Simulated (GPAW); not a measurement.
HfS2 (1T monolayer), treated twice.

The cell holds 3 atoms: 1 Hf and 2 S. Its edges and angles: a = 3.565 Å, b = 3.565 Å, c = 14.300 Å, α = 90.0°, β = 90.0°, γ = 120.0°. Vacuum lies along c.

```xyz
3
Lattice="3.5649 0.0000 0.0000 -1.7825 3.0873 0.0000 0.0000 0.0000 14.3000" Properties=species:S:1:pos:R:3
Hf    0.0000    0.0000    7.1500
S     0.0000    2.0582    8.5891
S     1.7825    1.0291    5.7109
```

The structure was relaxed with LDA. The runs that relaxed it are not among those shown. Spin-orbit coupling is left out unless a run names it.

The first (GPAW, one-shot HSE06 on LDA, PAW, 12×12×1 mesh, static) moved the gap on the mesh from 1.00 eV to 2.13 eV.

What gap does the second give (GPAW, G0W0 on LDA, extrapolated in the cutoff, PAW, 12×12×1 mesh, screening to 100 eV, full frequency, Hilbert transform)?

2.67 eV, that is +0.54 eV from the first. The hybrid holds a fixed share of exchange, while G0W0 computes the screening of this system.

These stock PAW sets were not made for GW; the filled d or f shell of Hf lies in the frozen core, which bears on start and correction.

In the G0W0, extrapolated in the cutoff run levels were corrected at 2 k points alone, so a gap called «on the mesh» is the least over those, and an edge elsewhere would be missed.

Measured cost of this study's runs, whether or not they are used above (GPAW, HfS2, 3 atoms, k-mesh 12×12×1, cutoff 450 eV), all on 16 MPI ranks of Arm Neoverse V2, shared host:

| run | level | bands | screening cutoff | frequencies | wall time |
| --- | --- | --- | --- | --- | --- |
| SCF | LDA | – | – | – | 5.3 s |
| states at fixed density | LDA | 367 | – | – | 89 s |
| hybrid levels | HSE06 on LDA | – | – | – | 3.1 s |
| G0W0 | LDA | – | 100 eV | full frequency | 14 min |

Each time is that of one step. Some steps read the files of earlier runs, which need not all be listed here.

[Paths, hosts, dates, memory and timing lines, banners, echoed tables and standing remarks are left out of the program output.]

[Logs are printed without paths, hosts, clocks, repeated set-up lines and the standing remarks that a program may print on its own settings, such as how far it seeks lower states.]

[Runs of the session that timed out or met a known fault of the program may be left out.]

[Hosts, paths, dates, database ids (printed as entryN), source tags and the programs' standing remarks are cut or masked in the printed files.]
